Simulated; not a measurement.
# Cu wire along [111], 31 atoms a period: bands by functional and under strain, part 3 of 4

Wanted: the relaxed geometry and the bands of the Cu wire along [111], 31 atoms a period.

DFT PBE, plane waves, PAW; relaxation of a wire's period (the session's first sound run).

So far. Step 5 (Another level of theory, k-mesh 1×1×10 (run 2)): Bands cross the Fermi level, as under PBE at the relaxed period. Step 6 (Levels at the same atoms, cutoff 500 eV, k-mesh 1×1×10): Bands cross the Fermi level, as under PBE at the relaxed period.

## Step 7: Strain along the wire, period over the relaxed period 0.94, k-mesh 1×1×11

This step: DFT PBE, plane waves, PAW; relaxation at a fixed period.

The period is set to 0.94 times the relaxed one and the atoms relax within it: strain changes bond lengths and angles, which shifts the bands against each other. Against the first PBE run of this kind, the mesh along the wire has 11 points against 14.

The cell differs from the one that the last finished run ended in (c 6.139 → 5.770 Å).

The input, input.yaml:

```yaml
crystal:
  lattice:
    - [14.5, 0.0, 0.0]
    - [0.0, 14.21, 0.0]
    - [0.0, 0.0, 5.7704632506]
  atoms:
    - { symbol: Cu, position: [0.32215501, 0.499989672, 0.0] }
    - { symbol: Cu, position: [0.411056344, 0.657194024, 0.999908341] }
    - { symbol: Cu, position: [0.500013546, 0.499989672, 0.0] }
    - { symbol: Cu, position: [0.588970749, 0.657194024, 0.999908341] }
    - { symbol: Cu, position: [0.243159809, 0.449733751, 0.337283409] }
    - { symbol: Cu, position: [0.328915677, 0.298055369, 0.337325194] }
    - { symbol: Cu, position: [0.321721554, 0.605022923, 0.325975232] }
    - { symbol: Cu, position: [0.412803283, 0.448616929, 0.330186817] }
    - { symbol: Cu, position: [0.414176209, 0.752107861, 0.337139181] }
    - { symbol: Cu, position: [0.500013546, 0.602775009, 0.330066691] }
    - { symbol: Cu, position: [0.500013546, 0.289985343, 0.326179169] }
    - { symbol: Cu, position: [0.58722381, 0.448616929, 0.330186817] }
    - { symbol: Cu, position: [0.585850883, 0.752107861, 0.337139181] }
    - { symbol: Cu, position: [0.671111416, 0.298055369, 0.337325194] }
    - { symbol: Cu, position: [0.678305539, 0.605022923, 0.325975232] }
    - { symbol: Cu, position: [0.756867284, 0.449733751, 0.337283409] }
    - { symbol: Cu, position: [0.243159809, 0.550245593, 0.662716591] }
    - { symbol: Cu, position: [0.328915677, 0.701923975, 0.662674806] }
    - { symbol: Cu, position: [0.321721554, 0.394956421, 0.674024768] }
    - { symbol: Cu, position: [0.414176209, 0.247871482, 0.662860819] }
    - { symbol: Cu, position: [0.412803283, 0.551362415, 0.669813183] }
    - { symbol: Cu, position: [0.500013546, 0.397204334, 0.669933309] }
    - { symbol: Cu, position: [0.500013546, 0.709994001, 0.673820831] }
    - { symbol: Cu, position: [0.585850883, 0.247871482, 0.662860819] }
    - { symbol: Cu, position: [0.58722381, 0.551362415, 0.669813183] }
    - { symbol: Cu, position: [0.671111416, 0.701923975, 0.662674806] }
    - { symbol: Cu, position: [0.678305539, 0.394956421, 0.674024768] }
    - { symbol: Cu, position: [0.756867284, 0.550245593, 0.662716591] }
    - { symbol: Cu, position: [0.411056344, 0.342785319, 9.1659e-05] }
    - { symbol: Cu, position: [0.588970749, 0.342785319, 9.1659e-05] }
    - { symbol: Cu, position: [0.677872083, 0.499989672, 0.0] }
kpoints:
  mp_grid: { grid: [1, 1, 11] }
  band_path: { path: ["Γ", Z], npoints: 50 }
scf:
  occupations: { method: fermi_dirac, width: 0.05 }
hamiltonian:
  xc: pbe
relax:
  max_steps: 40
  f_tol: 0.02
output:
  stress: true
```

Started as:

```sh
> dft run input.yaml --threads 4 --pin off --max-ram 16384MiB --backend cpu --events-out ev --progress --plain --runs-dir out
```

Numbers of over 12 decimals in the logs are rounded to 6 here.

Output:

```text
Warning: output.stress: scf.convergence.dr2_threshold = 1e-7 eV (the SCF's general default) is looser than the 3.1e-9 eV advised for a printed stress (1e-10 eV for each atom of the cell: 31). What an SCF threshold leaves in a stress goes as its square root, and in the free energy as the threshold itself, and one threshold admits the most on a small cell: [figures from the program's tests cut] Every solve of this run  [...]
[...]
Crystal: 31 atoms, lattice volume = 1188.975 Å³
Basis set: ecut = 420 eV, 23293 PW (Γ), exchange–correlation on 200×192×80 points (8 copies of the dense FFT grid, shifted against one another)
Bands: 354, of which v1, the nominal top of the filled ones, is band 295 counted from 1 (294 counted from 0)
Symmetry: 4 space group operations
[...]
k-points: 6 of 11
[...]
SCF iter   1: F=—  HF=-205361.427497 eV  |F-HF|=—  |Δ(HF+E_count)|=         —  Δρ=2.81e-3  dr2=1.06e-1  ethr=1.77e-3  ⟨swp⟩=7.0  Hψ=8949  notcnv=0  defer=206
[...]
SCF iter   8: F=-205361.437053 eV  HF=-205361.437055 eV  |F-HF|=1.97e-6  |Δ(HF+E_count)|=   5.52e-7  Δρ=1.84e-5  dr2=3.18e-6  ethr=1.70e-9  ⟨swp⟩=3.0  Hψ=7700  notcnv=0
SCF 1 converged in 8 iterations: F = -205361.437053 eV  dr2 = 3.18e-6
[...]
relax step   1: F+E_penalty+E_count = -205361.43705261 eV  Δ(F+E_penalty+E_count) = +0.000e0 eV  max|allowed force component| = 4.691e-1 eV/Å  Δτ_max = 0.0000 Å  (8 SCF iters, dr2 threshold 1.00e-5 eV, accepted)
[...]
SCF iter   7: F=-205361.677026 eV  HF=-205361.677027 eV  |F-HF|=9.08e-7  |Δ(HF+E_count)|=   1.28e-5  Δρ=1.59e-5  dr2=2.33e-6  ethr=2.34e-9  ⟨swp⟩=5.0  Hψ=7507  notcnv=0
SCF 2 converged in 7 iterations: F = -205361.677026 eV  dr2 = 2.33e-6
[...]
relax step   2: F+E_penalty+E_count = -205361.67702606 eV  Δ(F+E_penalty+E_count) = -2.400e-1 eV  max|allowed force component| = 2.708e-1 eV/Å  Δτ_max = 0.0392 Å  (7 SCF iters, dr2 threshold 1.38e-5 eV, accepted)
SCF iter   1: F=—  HF=-205361.884908 eV  |F-HF|=—  |Δ(HF+E_count)|=         —  Δρ=5.14e-3  dr2=1.71e-1  ethr=3.04e-4  ⟨swp⟩=4.7  Hψ=4521  notcnv=0  defer=271
[...]
SCF iter   7: F=-205361.817489 eV  HF=-205361.817490 eV  |F-HF|=1.35e-6  |Δ(HF+E_count)|=   1.42e-5  Δρ=2.22e-5  dr2=4.10e-6  ethr=7.78e-10  ⟨swp⟩=3.2  Hψ=9386  notcnv=0
SCF 3 converged in 7 iterations: F = -205361.817489 eV  dr2 = 4.10e-6
relax step   3: F+E_penalty+E_count = -205361.81748911 eV  Δ(F+E_penalty+E_count) = -1.405e-1 eV  max|allowed force component| = 4.636e-2 eV/Å  Δτ_max = 0.0553 Å  (7 SCF iters, dr2 threshold 4.58e-6 eV, accepted)
SCF iter   1: F=—  HF=-205361.831131 eV  |F-HF|=—  |Δ(HF+E_count)|=         —  Δρ=1.60e-3  dr2=1.55e-2  ethr=2.52e-5  ⟨swp⟩=3.0  Hψ=3698  notcnv=0  defer=274
[...]
SCF iter   9: F=-205361.823299 eV  HF=-205361.823299 eV  |F-HF|=4.60e-8  |Δ(HF+E_count)|=   1.46e-8  Δρ=2.45e-6  dr2=4.92e-8  ethr=1.70e-11  ⟨swp⟩=3.0  Hψ=7556  notcnv=0
SCF 4 converged in 9 iterations: F = -205361.823299 eV  dr2 = 4.92e-8
relax step   4: F+E_penalty+E_count = -205361.82329919 eV  Δ(F+E_penalty+E_count) = -5.810e-3 eV  max|allowed force component| = 1.086e-2 eV/Å  Δτ_max = 0.0191 Å  (9 SCF iters, accepted)
[...]
the band table was solved once a step of the walk had ended and its energy, with any forces and stress, was formed, with the checks that follow a solve (8509 applications of the Hamiltonian). They found nothing against the state; the energy, forces and stress were not computed again (output.eigenvalues in the input reference)
[...]
SCF converged after 9 iterations
Free energy (F): -205361.823299 eV
[...]
Internal energy: -205361.755473 eV  (E = F + TS)
E sigma→0 (E₀):  -205361.789386 eV
Entropy (-TS):   -0.067826 eV (-2.188 meV/atom)
Fermi energy:    2.267285 eV
[...]
--- Forces (eV/Å), atoms counted from 1 ---
  atom   1  Cu    -0.00181300     0.00000000     0.00000000
  atom   2  Cu    -0.00087134     0.00148906     0.00003679
  atom   3  Cu     0.00000000     0.00000000     0.00000000
  atom   4  Cu     0.00087134     0.00148906     0.00003679
  atom   5  Cu    -0.00630048     0.00105453    -0.00168871
  atom   6  Cu    -0.00235683    -0.00604362    -0.00163658
  atom   7  Cu     0.00310850    -0.00212756    -0.00318781
  atom   8  Cu     0.00922849     0.00581725    -0.00696227
  atom   9  Cu    -0.00382161     0.00513927    -0.00175086
  atom  10  Cu     0.00000000    -0.01085827    -0.00726638
  atom  11  Cu    -0.00000000     0.00335988    -0.00309688
  atom  12  Cu    -0.00922849     0.00581725    -0.00696227
  atom  13  Cu     0.00382161     0.00513927    -0.00175086
  atom  14  Cu     0.00235683    -0.00604362    -0.00163658
  atom  15  Cu    -0.00310850    -0.00212756    -0.00318781
  atom  16  Cu     0.00630048     0.00105453    -0.00168871
  atom  17  Cu    -0.00630048    -0.00105453     0.00168871
  atom  18  Cu    -0.00235683     0.00604362     0.00163658
  atom  19  Cu     0.00310850     0.00212756     0.00318781
  atom  20  Cu    -0.00382161    -0.00513927     0.00175086
  atom  21  Cu     0.00922849    -0.00581725     0.00696227
  atom  22  Cu    -0.00000000     0.01085827     0.00726638
  atom  23  Cu     0.00000000    -0.00335988     0.00309688
  atom  24  Cu     0.00382161    -0.00513927     0.00175086
  atom  25  Cu    -0.00922849    -0.00581725     0.00696227
  atom  26  Cu     0.00235683     0.00604362     0.00163658
  atom  27  Cu    -0.00310850     0.00212756     0.00318781
  atom  28  Cu     0.00630048    -0.00105453     0.00168871
  atom  29  Cu    -0.00087134    -0.00148906    -0.00003679
  atom  30  Cu     0.00087134    -0.00148906    -0.00003679
  atom  31  Cu     0.00181300     0.00000000     0.00000000
  max |Σ_I F_I| component: 2.82e-18 eV/Å
--- Stress (GPa, compression-positive) ---
        0.043393      -0.000000      -0.000000
       -0.000000       0.040791       0.005056
       -0.000000       0.005056       3.017902
  P = ⅓ Tr σ = 1.0340 GPa (10.340 kbar)
--- Band table (eV; the first three rows and the last of 6) ---
  k-point 0: bands = [... 291 lower, 1.9822, 1.9827, 2.3494, 2.3497, 2.6212, 2.6462, 3.1032, 3.1531, ... 55 higher]
  k-point 1: bands = [... 291 lower, 1.8251, 1.8259, 2.5579, 2.5719, 2.6995, 2.7106, 2.8318, 2.8404, ... 55 higher]
  k-point 2: bands = [... 291 lower, 1.7831, 2.0863, 2.1506, 2.1521, 2.4649, 2.6791, 2.7016, 3.2862, ... 55 higher]
  k-point 5: bands = [... 291 lower, 1.3028, 1.6586, 2.1022, 2.2126, 2.3088, 2.3095, 2.6344, 2.6347, ... 55 higher]
--- Relaxed structure (4 steps of the walk, 4 accepted, 0 SCFs on fresh bases) ---
  F+E_penalty+E_count = -205361.82329919 eV   max|allowed force component| = 1.086e-2 eV/Å
  atoms:
    - { symbol: Cu, position: [0.321441, 0.499990, 0] }
    - { symbol: Cu, position: [0.410671, 0.657881, 0.999857] }
    - { symbol: Cu, position: [0.500014, 0.499990, 0] }
    - { symbol: Cu, position: [0.589356, 0.657881, 0.999857] }
    - { symbol: Cu, position: [0.237233, 0.447966, 0.331722] }
    - { symbol: Cu, position: [0.324419, 0.293619, 0.331760] }
    - { symbol: Cu, position: [0.316044, 0.608397, 0.323221] }
    - { symbol: Cu, position: [0.410057, 0.446968, 0.334369] }
    - { symbol: Cu, position: [0.412668, 0.758274, 0.331540] }
    - { symbol: Cu, position: [0.500014, 0.606042, 0.334153] }
    - { symbol: Cu, position: [0.500014, 0.283284, 0.323505] }
    - { symbol: Cu, position: [0.589970, 0.446968, 0.334369] }
    - { symbol: Cu, position: [0.587359, 0.758274, 0.331540] }
    - { symbol: Cu, position: [0.675608, 0.293619, 0.331760] }
    - { symbol: Cu, position: [0.683984, 0.608397, 0.323221] }
    - { symbol: Cu, position: [0.762794, 0.447966, 0.331722] }
    - { symbol: Cu, position: [0.237233, 0.552013, 0.668278] }
    - { symbol: Cu, position: [0.324419, 0.706360, 0.668240] }
    - { symbol: Cu, position: [0.316044, 0.391582, 0.676779] }
    - { symbol: Cu, position: [0.412668, 0.241705, 0.668460] }
    - { symbol: Cu, position: [0.410057, 0.553011, 0.665631] }
    - { symbol: Cu, position: [0.500014, 0.393937, 0.665847] }
    - { symbol: Cu, position: [0.500014, 0.716695, 0.676495] }
    - { symbol: Cu, position: [0.587359, 0.241705, 0.668460] }
    - { symbol: Cu, position: [0.589970, 0.553011, 0.665631] }
    - { symbol: Cu, position: [0.675608, 0.706360, 0.668240] }
    - { symbol: Cu, position: [0.683984, 0.391582, 0.676779] }
    - { symbol: Cu, position: [0.762794, 0.552013, 0.668278] }
    - { symbol: Cu, position: [0.410671, 0.342098, 0.000142794] }
    - { symbol: Cu, position: [0.589356, 0.342098, 0.000142794] }
    - { symbol: Cu, position: [0.678586, 0.499990, 0] }
```

The job ended after 11 min (4 threads of Arm Neoverse V1, shared host; peak memory 13 GiB).

Step by step:

```csv
step,energy less that of the first step (eV),largest force component (eV/Å)
1,0.0000,0.4691
2,-0.2400,0.2708
3,-0.3804,0.0464
4,-0.3862,0.0109
```

The run keeps the 4 symmetry operations that it works with, so distortions that break them were not tested.

The atoms that moved most (Å):

```csv
atom,dx,dy,dz,length
Cu19,-0.082,-0.048,0.016,0.097
Cu7,-0.082,0.048,-0.016,0.097
Cu27,0.082,-0.048,0.016,0.097
Cu15,0.082,0.048,-0.016,0.097
Cu11,0.000,-0.095,-0.015,0.096
Cu23,0.000,0.095,0.015,0.096
Cu6,-0.065,-0.063,-0.032,0.096
Cu14,0.065,-0.063,-0.032,0.096
```

Final coordinates:

```
Cu
1.0
    14.50000    0.00000    0.00000
     0.00000   14.21000    0.00000
     0.00000    0.00000    5.77046
Cu
31
Direct
  0.32144 0.49999 0.00000
  0.41067 0.65788 0.99986
  0.50001 0.49999 0.00000
  0.58936 0.65788 0.99986
  0.23723 0.44797 0.33172
  0.32442 0.29362 0.33176
  0.31604 0.60840 0.32322
  0.41006 0.44697 0.33437
  0.41267 0.75827 0.33154
  0.50001 0.60604 0.33415
  0.50001 0.28328 0.32350
  0.58997 0.44697 0.33437
  0.58736 0.75827 0.33154
  0.67561 0.29362 0.33176
  0.68398 0.60840 0.32322
  0.76279 0.44797 0.33172
  0.23723 0.55201 0.66828
  0.32442 0.70636 0.66824
  0.31604 0.39158 0.67678
  0.41267 0.24171 0.66846
  0.41006 0.55301 0.66563
  0.50001 0.39394 0.66585
  0.50001 0.71669 0.67650
  0.58736 0.24171 0.66846
  0.58997 0.55301 0.66563
  0.67561 0.70636 0.66824
  0.68398 0.39158 0.67678
  0.76279 0.55201 0.66828
  0.41067 0.34210 0.00014
  0.58936 0.34210 0.00014
  0.67859 0.49999 0.00000
```

This step gave:

| Property | Result |
| --- | --- |
| energy at zero smearing | -205361.7894 eV |

Electronic bands along the path, in eV, zero at the Fermi level; # counts the bands kept:

```csv
point,#65,#66,#67,#68,#69,#70,#71,#72
Γ,-0.29,-0.28,0.08,0.08,0.35,0.38,0.84,0.89
halfway,-0.62,-0.29,-0.29,-0.18,0.28,0.47,0.50,0.82
Z,-0.95,-0.57,-0.25,-0.10,0.15,0.16,0.23,0.23
```

Bands cross the Fermi level, as under PBE at the relaxed period.

## Step 8: Strain along the wire, period over the relaxed period 1.03, k-mesh 1×1×10

The period is set to 1.03 times the relaxed one and the atoms relax within it: strain changes bond lengths and angles, which shifts the bands against each other. Against the first PBE run of this kind, the mesh along the wire has 10 points against 14.

The cell differs from the one that the last finished run ended in (c 5.770 → 6.323 Å).

Edit input.yaml of step 7 so:

```diff
@@ -4,3 +4,3 @@
     - [0.0, 14.21, 0.0]
-    - [0.0, 0.0, 5.7704632506]
+    - [0.0, 0.0, 6.3229544129]
   atoms:
@@ -38,3 +38,3 @@
 kpoints:
-  mp_grid: { grid: [1, 1, 11] }
+  mp_grid: { grid: [1, 1, 10] }
   band_path: { path: ["Γ", Z], npoints: 50 }
```

Output:

```text
[...]
Crystal: 31 atoms, lattice volume = 1302.813 Å³
Basis set: ecut = 420 eV, 25455 PW (Γ), exchange–correlation on 200×192×90 points (8 copies of the dense FFT grid, shifted against one another)
Bands: 354, of which v1, the nominal top of the filled ones, is band 295 counted from 1 (294 counted from 0)
Symmetry: 4 space group operations
[...]
- { symbol: Cu, position: [0.330858, 0.299906, 0.339735] }
    - { symbol: Cu, position: [0.323447, 0.604001, 0.326779] }
    - { symbol: Cu, position: [0.413816, 0.449218, 0.328774] }
[...]
- { symbol: Cu, position: [0.754341, 0.549452, 0.660328] }
    - { symbol: Cu, position: [0.411482, 0.343530, 0.000101024] }
    - { symbol: Cu, position: [0.588546, 0.343530, 0.000101024] }
    - { symbol: Cu, position: [0.677039, 0.499990, 0] }
[key lines of the parts left out:]
SCF converged after 4 iterations
Free energy (F): -205362.352483 eV
Fermi energy:    1.690744 eV
P = ⅓ Tr σ = -0.3405 GPa (-3.405 kbar)
```

It took 12 min on 4 threads; peak memory 11 GiB.

The steps of the relaxation:

```csv
step,energy less that of the first step (eV),largest force component (eV/Å)
1,0.0000,0.1731
2,-0.0427,0.0965
3,-0.0625,0.0174
4,-0.0625,0.0174
```

Forces are held to the 4 operations that the run works with; a distortion that breaks them can't arise in this run.

The atoms that moved most (Å):

```csv
atom,dx,dy,dz,length
Cu26,-0.028,-0.026,-0.015,0.041
Cu18,0.028,-0.026,-0.015,0.041
Cu14,-0.028,0.026,0.015,0.041
Cu6,0.028,0.026,0.015,0.041
Cu20,0.009,0.037,-0.015,0.041
Cu24,-0.009,0.037,-0.015,0.041
Cu9,0.009,-0.037,0.015,0.041
Cu13,-0.009,-0.037,0.015,0.041
```

Final coordinates:

```
Cu
1.0
    14.50000    0.00000    0.00000
     0.00000   14.21000    0.00000
     0.00000    0.00000    6.32295
Cu
31
Direct
  0.32299 0.49999 0.00000
  0.41148 0.65645 0.99990
  0.50001 0.49999 0.00000
  0.58855 0.65645 0.99990
  0.24569 0.45053 0.33967
  0.33086 0.29991 0.33973
  0.32345 0.60400 0.32678
  0.41382 0.44922 0.32877
  0.41478 0.74947 0.33950
  0.50001 0.60158 0.32865
  0.50001 0.29202 0.32701
  0.58621 0.44922 0.32877
  0.58525 0.74947 0.33950
  0.66917 0.29991 0.33973
  0.67658 0.60400 0.32678
  0.75434 0.45053 0.33967
  0.24569 0.54945 0.66033
  0.33086 0.70007 0.66027
  0.32345 0.39598 0.67322
  0.41478 0.25051 0.66050
  0.41382 0.55076 0.67123
  0.50001 0.39840 0.67135
  0.50001 0.70796 0.67299
  0.58525 0.25051 0.66050
  0.58621 0.55076 0.67123
  0.66917 0.70007 0.66027
  0.67658 0.39598 0.67322
  0.75434 0.54945 0.66033
  0.41148 0.34353 0.00010
  0.58855 0.34353 0.00010
  0.67704 0.49999 0.00000
```

This step gave:

| Property | Result |
| --- | --- |
| energy at zero smearing | -205362.2925 eV |

The electronic bands at the labelled points (eV, zero at the Fermi level; # counts the bands kept):

```csv
point,#64,#65,#66,#67,#68,#69,#70,#71
Γ,-0.63,-0.63,-0.05,-0.05,0.55,0.55,0.66,0.69
halfway,-0.70,-0.35,-0.24,-0.15,-0.15,0.73,0.74,0.74
Z,-0.83,-0.53,0.01,0.09,0.21,0.21,0.53,0.54
```

Bands cross the Fermi level, as under PBE at the relaxed period.

(Continued in part 4 of 4.)

[Logs are printed without paths, hosts, clocks, repeated set-up lines and the standing remarks that a program may print on its own settings, such as how far it seeks lower states.]

[Hosts, paths, dates, database ids (printed as entryN), source tags and the programs' standing remarks are cut or masked in the printed files.]
